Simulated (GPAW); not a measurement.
# Settings that the conductance of an Os chain with one O atom in line needs, part 2 of 4

Aim: the cheapest settings that leave the conductance of an Os chain with one O atom in line unchanged.

GPAW 26.7.0; GPAW LCAO, PAW setups; Landauer transmission from Green's functions with principal layers (ASE), zero bias.

So far, conductance (G₀): step 2 (base settings) 2.97; step 3 (energies [-3, 3, 0.2] eV) 2.97; step 4 (energies [-3, 3, 0.1] eV) 2.97; step 6 (energies [-3, 3, 0.0125] eV) 2.98; step 8 (density threshold: conv = 0.1) 2.99.

**9. Density threshold: conv = 0.01**

run.py

```python
import json
import numpy as np
from ase import Atoms
from ase.transport.calculators import TransportCalculator
from gpaw import GPAW, FermiDirac
from gpaw.lcao.tools import get_lcao_hamiltonian
from scipy.linalg import eigh

# The junction with lead layers at both ends, along the third cell vector
device = Atoms(
    ['Os', 'Os', 'Os', 'Os', 'Os', 'Os', 'Os', 'O', 'Os', 'Os', 'Os', 'Os', 'Os', 'Os', 'Os'],
    positions=[
        [4.50000, 4.50000, 1.14000],
        [4.50000, 4.50000, 3.42000],
        [4.50000, 4.50000, 5.70000],
        [4.50000, 4.50000, 7.98000],
        [4.50000, 4.50000, 10.26000],
        [4.50000, 4.50000, 12.54000],
        [4.50000, 4.50000, 14.82000],
        [4.50000, 4.50000, 16.45840],
        [4.50000, 4.50000, 18.09680],
        [4.50000, 4.50000, 20.37680],
        [4.50000, 4.50000, 22.65680],
        [4.50000, 4.50000, 24.93680],
        [4.50000, 4.50000, 27.21680],
        [4.50000, 4.50000, 29.49680],
        [4.50000, 4.50000, 31.77680]],
    cell=[[9.0, 0.0, 0.0], [0.0, 9.0, 0.0], [0.0, 0.0, 32.9168]],
    pbc=True)

# One principal layer of the lead: the first 5 atoms of the device
lead = Atoms(
    ['Os', 'Os', 'Os', 'Os', 'Os'],
    positions=[
        [4.50000, 4.50000, 1.14000],
        [4.50000, 4.50000, 3.42000],
        [4.50000, 4.50000, 5.70000],
        [4.50000, 4.50000, 7.98000],
        [4.50000, 4.50000, 10.26000]],
    cell=[[9.0, 0.0, 0.0], [0.0, 9.0, 0.0], [0.0, 0.0, 11.4]],
    pbc=True)

settings = dict(mode='lcao', basis='szp(dzp)', xc='LDA', h=0.18,
                occupations=FermiDirac(0.1), maxiter=250,
                mixer=dict(beta=0.1, nmaxold=8, weight=100.0),
                convergence=dict(density=0.01))
energies = np.arange(-3, 3 + 1e-9, 0.075)
eta = 0.0001
n1, n2 = 1, 1
# k and -k transmit alike, so half of the mesh across the current serves
mesh = [(i, j) for i in range(n1) for j in range(n2) if (i, j) <= (-i % n1, -j % n2)]
weights = np.array([1 if (i, j) == (-i % n1, -j % n2) else 2 for i, j in mesh]) / (n1 * n2)

# [... helper functions left out ...]
fermi_lead = ground_state(lead, (1, 1, 10), 'lead.txt')
fermi_device = ground_state(device, (1, 1, 3), 'device.txt')
# [... loop over the mesh left out, but for ...]
        # Shift the lead onto the potential of the device's first layer
        shift = ((H[:, 0, 0] - H0[:, 0, 0]) / S0[0, 0]).real.mean()
# [...]
kT = 8.617333e-5 * 300
bias = [0.1, 0.2, 0.5, 1.0, 1.5, 2.0]
# [... integrals and printing left out ...]
```

The run is started by

```sh
$ OMP_NUM_THREADS=1 OPENBLAS_NUM_THREADS=2 python run.py
```

What it wrote:

```text
basis functions: device 219, principal layer 75
Fermi level: lead -3.4551 eV, device -3.4902 eV; lead shifted by 0.0262 eV
largest coupling past the next layer 1.07e-06 eV, largest misfit of the first layer 0.118 eV
  E-E_F (eV)   T (one spin)  [channel counts left out]
    -3.000    1.3141e+00
    -2.925    1.3545e+00
    -2.850    1.3929e+00
    -2.775    1.4232e+00
    -2.700    1.3819e+00
    -2.625    1.5984e+00
    -2.550    1.5965e+00
    -2.475    1.6216e+00
    -2.400    1.6482e+00
    -2.325    1.9015e+00
    -2.250    1.9498e+00
    -2.175    2.0055e+00
    -2.100    2.0632e+00
    -2.025    2.1269e+00
    -1.950    2.1940e+00
    -1.875    2.1974e+00
[...]
2.475    4.2680e-01
     2.550    4.2761e-01
     2.625    4.2843e-01
     2.700    4.2924e-01
     2.775    4.3000e-01
     2.850    4.3069e-01
     2.925    4.3129e-01
     3.000    4.3176e-01
conductance at 300 K: 3.022 G0 a cell; thermopower 0.3468 uV/K
current from the zero-bias T(E) at 0.1 V: 23.429 uA
current from the zero-bias T(E) at 0.2 V: 46.95 uA
current from the zero-bias T(E) at 0.5 V: 116 uA
current from the zero-bias T(E) at 1.0 V: 222.8 uA
current from the zero-bias T(E) at 1.5 V: 330.83 uA
current from the zero-bias T(E) at 2.0 V: 436.01 uA
```

The job ended after 53 s (2 threads of Arm Neoverse V2, shared host; peak memory 1.9 GiB).

This step gave:

```yaml
conductance: 3.022 G₀
largest_misfit_of_the_first_principal_layer: 0.1182 eV
shift_that_aligns_the_lead: 0.02616 eV
transmission_at_the_fermi_level_one_spin: 3.018
```

One spin. The transmission, zone mean by energy, zero at the Fermi level:

energy (eV), transmission, zone mean and a bar from the least value:
```
    -3.00       1.31 ##########
    -2.77       1.42 ###########
    -2.55       1.60 #############
    -2.40       1.65 #############
    -2.17       2.01 #################
    -1.95       2.19 ###################
    -1.73       2.41 #####################
    -1.57       2.51 #######################
    -1.35       2.64 ########################
    -1.12       2.72 #########################
    -0.90       2.77 #########################
    -0.75       2.82 ##########################
    -0.53       2.85 ##########################
    -0.45       2.96 ###########################
    -0.30       2.09 ##################
    -0.15       3.20 ##############################
    -0.07       3.02 ############################
     0.00       3.02 ############################
     0.07       3.03 ############################
     0.30       2.83 ##########################
     0.53       2.75 #########################
     0.75       2.70 #########################
     0.90       2.63 ########################
     1.12       2.47 ######################
     1.35       2.18 ###################
     1.57       2.06 ##################
     1.73       1.93 ################
     1.95       1.62 #############
     2.17       0.94 ######
     2.40       0.43 
     2.55       0.43 
     2.77       0.43 
     3.00       0.43
```

Not self-consistent under bias; the bias window is split evenly. The current through one cell, from the zero-bias transmission by bias:

```tsv
bias (V)	current through one cell, from the zero-bias transmission (μA)
0.100	23.4
0.200	46.9
0.500	116
1.000	223
1.500	331
2.000	436
```

The conductance, 3.02 G₀, lies 1.6 % above that of the base run.

**10. Varying the density threshold: conv = 0.001**

run.py, as its differences from that of step 9:

```diff
@@ -45,3 +45,3 @@
                 mixer=dict(beta=0.1, nmaxold=8, weight=100.0),
-                convergence=dict(density=0.01))
+                convergence=dict(density=0.001))
 energies = np.arange(-3, 3 + 1e-9, 0.075)
```

What it wrote:

```text
basis functions: device 219, principal layer 75
Fermi level: lead -3.4594 eV, device -3.4797 eV; lead shifted by 0.0077 eV
largest coupling past the next layer 1.07e-06 eV, largest misfit of the first layer 0.145 eV
  E-E_F (eV)   T (one spin)  [channel counts left out]
    -3.000    1.3257e+00
    -2.925    1.3608e+00
    -2.850    1.3978e+00
[...]
2.925    4.2721e-01
     3.000    4.2788e-01
conductance at 300 K: 2.9812 G0 a cell; thermopower 0.6921 uV/K
current from the zero-bias T(E) at 0.1 V: 23.089 uA
current from the zero-bias T(E) at 0.2 V: 46.121 uA
current from the zero-bias T(E) at 0.5 V: 114.27 uA
current from the zero-bias T(E) at 1.0 V: 224.17 uA
current from the zero-bias T(E) at 1.5 V: 331.07 uA
current from the zero-bias T(E) at 2.0 V: 435.43 uA
```

Run time: 68 s. Hardware: 2 threads; peak memory 1.9 GiB.

One spin. Table of transmission, zone mean by energy, zero at the Fermi level:

energy (eV), transmission, zone mean and a bar from the least value:
```
  -3.0000       1.33 ###########
  -2.7750       1.44 ############
  -2.4750       1.60 ##############
  -2.4000       2.12 ####################
  -2.2500       1.98 ##################
  -2.0250       2.19 #####################
  -1.7250       2.43 #######################
  -1.5000       2.57 #########################
  -1.2750       2.65 ##########################
  -0.9750       2.74 ###########################
  -0.7500       2.77 ###########################
  -0.5250       2.85 ############################
  -0.2250       2.94 #############################
  -0.0750       3.00 ##############################
   0.0000       2.99 ##############################
   0.2250       2.86 ############################
   0.5250       2.73 ###########################
   0.7500       2.67 ##########################
   0.9750       2.60 #########################
   1.2750       2.20 #####################
   1.5000       2.08 ###################
   1.7250       1.92 #################
   2.0250       1.43 ############
   2.2500       0.42 
   2.4750       0.42 
   2.7750       0.43 
   3.0000       0.43
```

The conductance, 2.98 G₀, lies 0.3 % above that of the base run.

**11. Varying the density threshold: conv = 1e-06**

run.py, as its differences from that of step 10:

```diff
@@ -45,3 +45,3 @@
                 mixer=dict(beta=0.1, nmaxold=8, weight=100.0),
-                convergence=dict(density=0.001))
+                convergence=dict(density=1e-06))
 energies = np.arange(-3, 3 + 1e-9, 0.075)
```

What it wrote:

```text
basis functions: device 219, principal layer 75
Fermi level: lead -3.4601 eV, device -3.4835 eV; lead shifted by 0.0128 eV
largest coupling past the next layer 1.07e-06 eV, largest misfit of the first layer 0.130 eV
  E-E_F (eV)   T (one spin)  [channel counts left out]
    -3.000    1.3156e+00
    -2.925    1.3561e+00
    -2.850    1.3983e+00
[...]
2.925    4.2785e-01
     3.000    4.2841e-01
conductance at 300 K: 2.973 G0 a cell; thermopower 0.2951 uV/K
current from the zero-bias T(E) at 0.1 V: 23.022 uA
current from the zero-bias T(E) at 0.2 V: 45.973 uA
current from the zero-bias T(E) at 0.5 V: 113.84 uA
current from the zero-bias T(E) at 1.0 V: 223.51 uA
current from the zero-bias T(E) at 1.5 V: 330.33 uA
current from the zero-bias T(E) at 2.0 V: 434.72 uA
```

Run time: 2.3 min. Hardware: 2 threads; peak memory 1.9 GiB.

One spin. Table of transmission, zone mean by energy, zero at the Fermi level:

```tsv
energy (eV)	transmission, zone mean
-3.00	1.32
-2.85	1.40
-2.70	1.49
-2.55	1.57
-2.33	1.85
-2.17	2.06
-2.02	2.18
-1.88	2.30
-1.73	2.43
-1.57	2.54
-1.35	2.64
-1.20	2.69
-1.05	2.73
-0.90	2.75
-0.75	2.78
-0.60	2.82
-0.38	2.88
-0.23	2.93
-0.07	2.98
0.00	2.98
0.07	2.96
0.23	2.86
0.38	2.78
0.60	2.71
0.75	2.68
0.90	2.63
1.05	2.55
1.20	2.33
1.35	2.15
1.57	2.04
1.73	1.92
1.88	1.73
2.02	1.42
2.17	0.850
2.33	0.422
2.55	0.424
2.70	0.426
2.85	0.427
3.00	0.428
```

The conductance equals that of the base run to 0.2 %.

**12. Convergence in the density threshold**

The runs and the base run on one axis.

This step: convergence of the conductance (GPAW 26.7.0).

The conductance by log10 of the density threshold:

```tsv
log10 of the density threshold	conductance (G₀)
-6.00	2.97
-4.00	2.97
-3.00	2.98
-2.00	3.02
-1.00	2.99
```

**13. Lead periods between scatterer and principal layer, 11 atoms: buffer = 0**

Lead periods next to the scatterer let its potential die away before the semi-infinite lead is joined.

This step: GPAW LCAO, PAW setups; Landauer transmission from Green's functions with principal layers (ASE), zero bias (GPAW 26.7.0).

System of this step: Os chain with one O atom in line. The cell holds 11 atoms: 10 Os and 1 O. Its edges and angles: a = 9.000 Å, b = 9.000 Å, c = 23.797 Å, α = 90.0°, β = 90.0°, γ = 90.0°. Regions: left lead, 5 atoms (5 Os); channel, 1 atom (1 O); right lead, 5 atoms (5 Os). Vacuum lies along a and b. The structure is stacked along c, and the current runs across the ab planes.

run.py, as its differences from that of step 11:

```diff
@@ -10,3 +10,3 @@
 device = Atoms(
-    ['Os', 'Os', 'Os', 'Os', 'Os', 'Os', 'Os', 'O', 'Os', 'Os', 'Os', 'Os', 'Os', 'Os', 'Os'],
+    ['Os', 'Os', 'Os', 'Os', 'Os', 'O', 'Os', 'Os', 'Os', 'Os', 'Os'],
     positions=[
@@ -17,13 +17,9 @@
         [4.50000, 4.50000, 10.26000],
-        [4.50000, 4.50000, 12.54000],
-        [4.50000, 4.50000, 14.82000],
-        [4.50000, 4.50000, 16.45840],
+        [4.50000, 4.50000, 11.89840],
+        [4.50000, 4.50000, 13.53680],
+        [4.50000, 4.50000, 15.81680],
         [4.50000, 4.50000, 18.09680],
         [4.50000, 4.50000, 20.37680],
-        [4.50000, 4.50000, 22.65680],
-        [4.50000, 4.50000, 24.93680],
-        [4.50000, 4.50000, 27.21680],
-        [4.50000, 4.50000, 29.49680],
-        [4.50000, 4.50000, 31.77680]],
-    cell=[[9.0, 0.0, 0.0], [0.0, 9.0, 0.0], [0.0, 0.0, 32.9168]],
+        [4.50000, 4.50000, 22.65680]],
+    cell=[[9.0, 0.0, 0.0], [0.0, 9.0, 0.0], [0.0, 0.0, 23.7968]],
     pbc=True)
@@ -45,3 +41,3 @@
                 mixer=dict(beta=0.1, nmaxold=8, weight=100.0),
-                convergence=dict(density=1e-06))
+                convergence=dict(density=0.0001))
 energies = np.arange(-3, 3 + 1e-9, 0.075)
```

What it wrote:

```text
basis functions: device 159, principal layer 75
Fermi level: lead -3.4601 eV, device -3.4892 eV; lead shifted by -0.0069 eV
largest coupling past the next layer 1.07e-06 eV, largest misfit of the first layer 3.703 eV
  E-E_F (eV)   T (one spin)  [channel counts left out]
    -3.000    1.3137e+00
    -2.925    1.3497e+00
    -2.850    1.3886e+00
    -2.775    1.4301e+00
    -2.700    1.4743e+00
    -2.625    1.5191e+00
    -2.550    1.5649e+00
    -2.475    1.6105e+00
    -2.400    1.7358e+00
    -2.325    1.8639e+00
    -2.250    1.9788e+00
    -2.175    2.0743e+00
    -2.100    2.1532e+00
    -2.025    2.2207e+00
    -1.950    2.2817e+00
    -1.875    2.3397e+00
[...]
2.475    4.0590e-01
     2.550    4.0618e-01
     2.625    4.0667e-01
     2.700    4.0733e-01
     2.775    4.0817e-01
     2.850    4.0915e-01
     2.925    4.1026e-01
     3.000    4.1147e-01
conductance at 300 K: 2.9553 G0 a cell; thermopower -0.1993 uV/K
current from the zero-bias T(E) at 0.1 V: 22.881 uA
current from the zero-bias T(E) at 0.2 V: 45.673 uA
current from the zero-bias T(E) at 0.5 V: 112.97 uA
current from the zero-bias T(E) at 1.0 V: 221.81 uA
current from the zero-bias T(E) at 1.5 V: 328.12 uA
current from the zero-bias T(E) at 2.0 V: 432.24 uA
```

The job ended after 59 s (2 threads; peak memory 1.4 GiB).

Numbers from this step:

| Item | Value |
| --- | --- |
| conductance | 2.955 G₀ |
| largest misfit of the first principal layer | 3.703 eV |
| shift that aligns the lead | -0.006906 eV |
| basis functions of the junction | 159 |
| transmission at the Fermi level (one spin) | 2.963 |

One spin. Table of transmission, zone mean by energy, zero at the Fermi level:

```tsv
energy (eV)	transmission, zone mean
-3.00	1.31
-2.77	1.43
-2.55	1.56
-2.40	1.74
-2.17	2.07
-1.95	2.28
-1.73	2.45
-1.57	2.55
-1.35	2.65
-1.12	2.71
-0.90	2.71
-0.75	2.73
-0.53	2.79
-0.30	2.85
-0.07	2.94
0.00	2.96
0.07	2.96
0.30	2.82
0.53	2.75
0.75	2.70
0.90	2.65
1.12	2.49
1.35	2.15
1.57	2.03
1.73	1.91
1.95	1.61
2.17	0.775
2.40	0.406
2.55	0.406
2.77	0.408
3.00	0.411
```

Not self-consistent under bias; the bias window is split evenly. Table of current through one cell, from the zero-bias transmission by bias:

```tsv
bias (V)	current through one cell, from the zero-bias transmission (μA)
0.100	22.9
0.200	45.7
0.500	113
1.000	222
1.500	328
2.000	432
```

The conductance, 2.96 G₀, lies 0.6 % below that of the base run. Couplings past the next layer reach 1.1e-6 eV, small enough to drop; the matrix elements of the cell's first layer differ from the bulk lead's by up to 3.7 eV. That layer keeps its own values in the calculation, and only beyond it is the lead taken as perfect.

**14. Varying the lead periods between scatterer and principal layer, 13 atoms: buffer = 1**

System of this step: Os chain with one O atom in line. The cell holds 13 atoms: 12 Os and 1 O. Its edges and angles: a = 9.000 Å, b = 9.000 Å, c = 28.357 Å, α = 90.0°, β = 90.0°, γ = 90.0°. Regions: left lead, 6 atoms (6 Os); channel, 1 atom (1 O); right lead, 6 atoms (6 Os). Vacuum lies along a and b. The structure is stacked along c, and the current runs across the ab planes.

run.py, as its differences from that of step 13:

```diff
@@ -10,3 +10,3 @@
 device = Atoms(
-    ['Os', 'Os', 'Os', 'Os', 'Os', 'O', 'Os', 'Os', 'Os', 'Os', 'Os'],
+    ['Os', 'Os', 'Os', 'Os', 'Os', 'Os', 'O', 'Os', 'Os', 'Os', 'Os', 'Os', 'Os'],
     positions=[
@@ -17,4 +17,4 @@
         [4.50000, 4.50000, 10.26000],
-        [4.50000, 4.50000, 11.89840],
-        [4.50000, 4.50000, 13.53680],
+        [4.50000, 4.50000, 12.54000],
+        [4.50000, 4.50000, 14.17840],
         [4.50000, 4.50000, 15.81680],
@@ -22,4 +22,6 @@
         [4.50000, 4.50000, 20.37680],
-        [4.50000, 4.50000, 22.65680]],
-    cell=[[9.0, 0.0, 0.0], [0.0, 9.0, 0.0], [0.0, 0.0, 23.7968]],
+        [4.50000, 4.50000, 22.65680],
+        [4.50000, 4.50000, 24.93680],
+        [4.50000, 4.50000, 27.21680]],
+    cell=[[9.0, 0.0, 0.0], [0.0, 9.0, 0.0], [0.0, 0.0, 28.3568]],
     pbc=True)
```

What it wrote:

```text
basis functions: device 189, principal layer 75
Fermi level: lead -3.4601 eV, device -3.4893 eV; lead shifted by 0.0012 eV
largest coupling past the next layer 1.07e-06 eV, largest misfit of the first layer 0.164 eV
  E-E_F (eV)   T (one spin)  [channel counts left out]
    -3.000    1.3159e+00
    -2.925    1.3479e+00
    -2.850    1.3827e+00
    -2.775    1.4206e+00
    -2.700    1.4622e+00
    -2.625    1.5048e+00
    -2.550    1.5502e+00
    -2.475    1.5969e+00
    -2.400    2.3570e+00
    -2.325    1.8752e+00
    -2.250    1.9770e+00
    -2.175    2.0557e+00
    -2.100    2.1285e+00
    -2.025    2.1982e+00
    -1.950    2.2643e+00
    -1.875    2.3266e+00
[...]
2.475    4.2096e-01
     2.550    4.2232e-01
     2.625    4.2372e-01
     2.700    4.2513e-01
     2.775    4.2651e-01
     2.850    4.2782e-01
     2.925    4.2902e-01
     3.000    4.3008e-01
conductance at 300 K: 3.0064 G0 a cell; thermopower 0.2997 uV/K
current from the zero-bias T(E) at 0.1 V: 23.274 uA
current from the zero-bias T(E) at 0.2 V: 46.438 uA
current from the zero-bias T(E) at 0.5 V: 114.71 uA
current from the zero-bias T(E) at 1.0 V: 224.67 uA
current from the zero-bias T(E) at 1.5 V: 331.28 uA
current from the zero-bias T(E) at 2.0 V: 435.06 uA
```

Wall time 70 s (2 threads); peak memory 1.6 GiB.

Numbers from this step:

```
conductance                                 : 3.006 G₀
largest misfit of the first principal layer : 0.1637 eV
shift that aligns the lead                  : 0.001240 eV
basis functions of the junction             : 189
transmission at the Fermi level (one spin)  : 3.017
```

One spin. The transmission, zone mean by energy, zero at the Fermi level:

```tsv
energy (eV)	transmission, zone mean
-3.00	1.32
-2.77	1.42
-2.55	1.55
-2.40	2.36
-2.17	2.06
-1.95	2.26
-1.73	2.44
-1.57	2.53
-1.35	2.63
-1.12	2.69
-0.90	2.71
-0.75	2.74
-0.53	2.82
-0.30	2.89
-0.07	3.01
0.00	3.02
0.07	2.99
0.30	2.84
0.53	2.75
0.75	2.69
0.90	2.63
1.12	2.47
1.35	2.13
1.57	2.02
1.73	1.92
1.95	1.64
2.17	0.833
2.40	0.420
2.55	0.422
2.77	0.427
3.00	0.430
```

Not self-consistent under bias; the bias window is split evenly. Current through one cell, from the zero-bias transmission against bias:

```tsv
bias (V)	current through one cell, from the zero-bias transmission (μA)
0.100	23.3
0.200	46.4
0.500	115
1.000	225
1.500	331
2.000	435
```

The conductance, 3.01 G₀, lies 1.1 % above that of the base run. Couplings past the next layer reach 1.1e-6 eV, small enough to drop; the matrix elements of the cell's first layer differ from the bulk lead's by up to 0.16 eV. That layer keeps its own values in the calculation, and only beyond it is the lead taken as perfect.

(Continued in part 3 of 4.)

[Logs are printed without paths, hosts, clocks, repeated set-up lines and the standing remarks that a program may print on its own settings, such as how far it seeks lower states.]

[Hosts, paths, dates, database ids (printed as entryN), source tags and the programs' standing remarks are cut or masked in the printed files.]
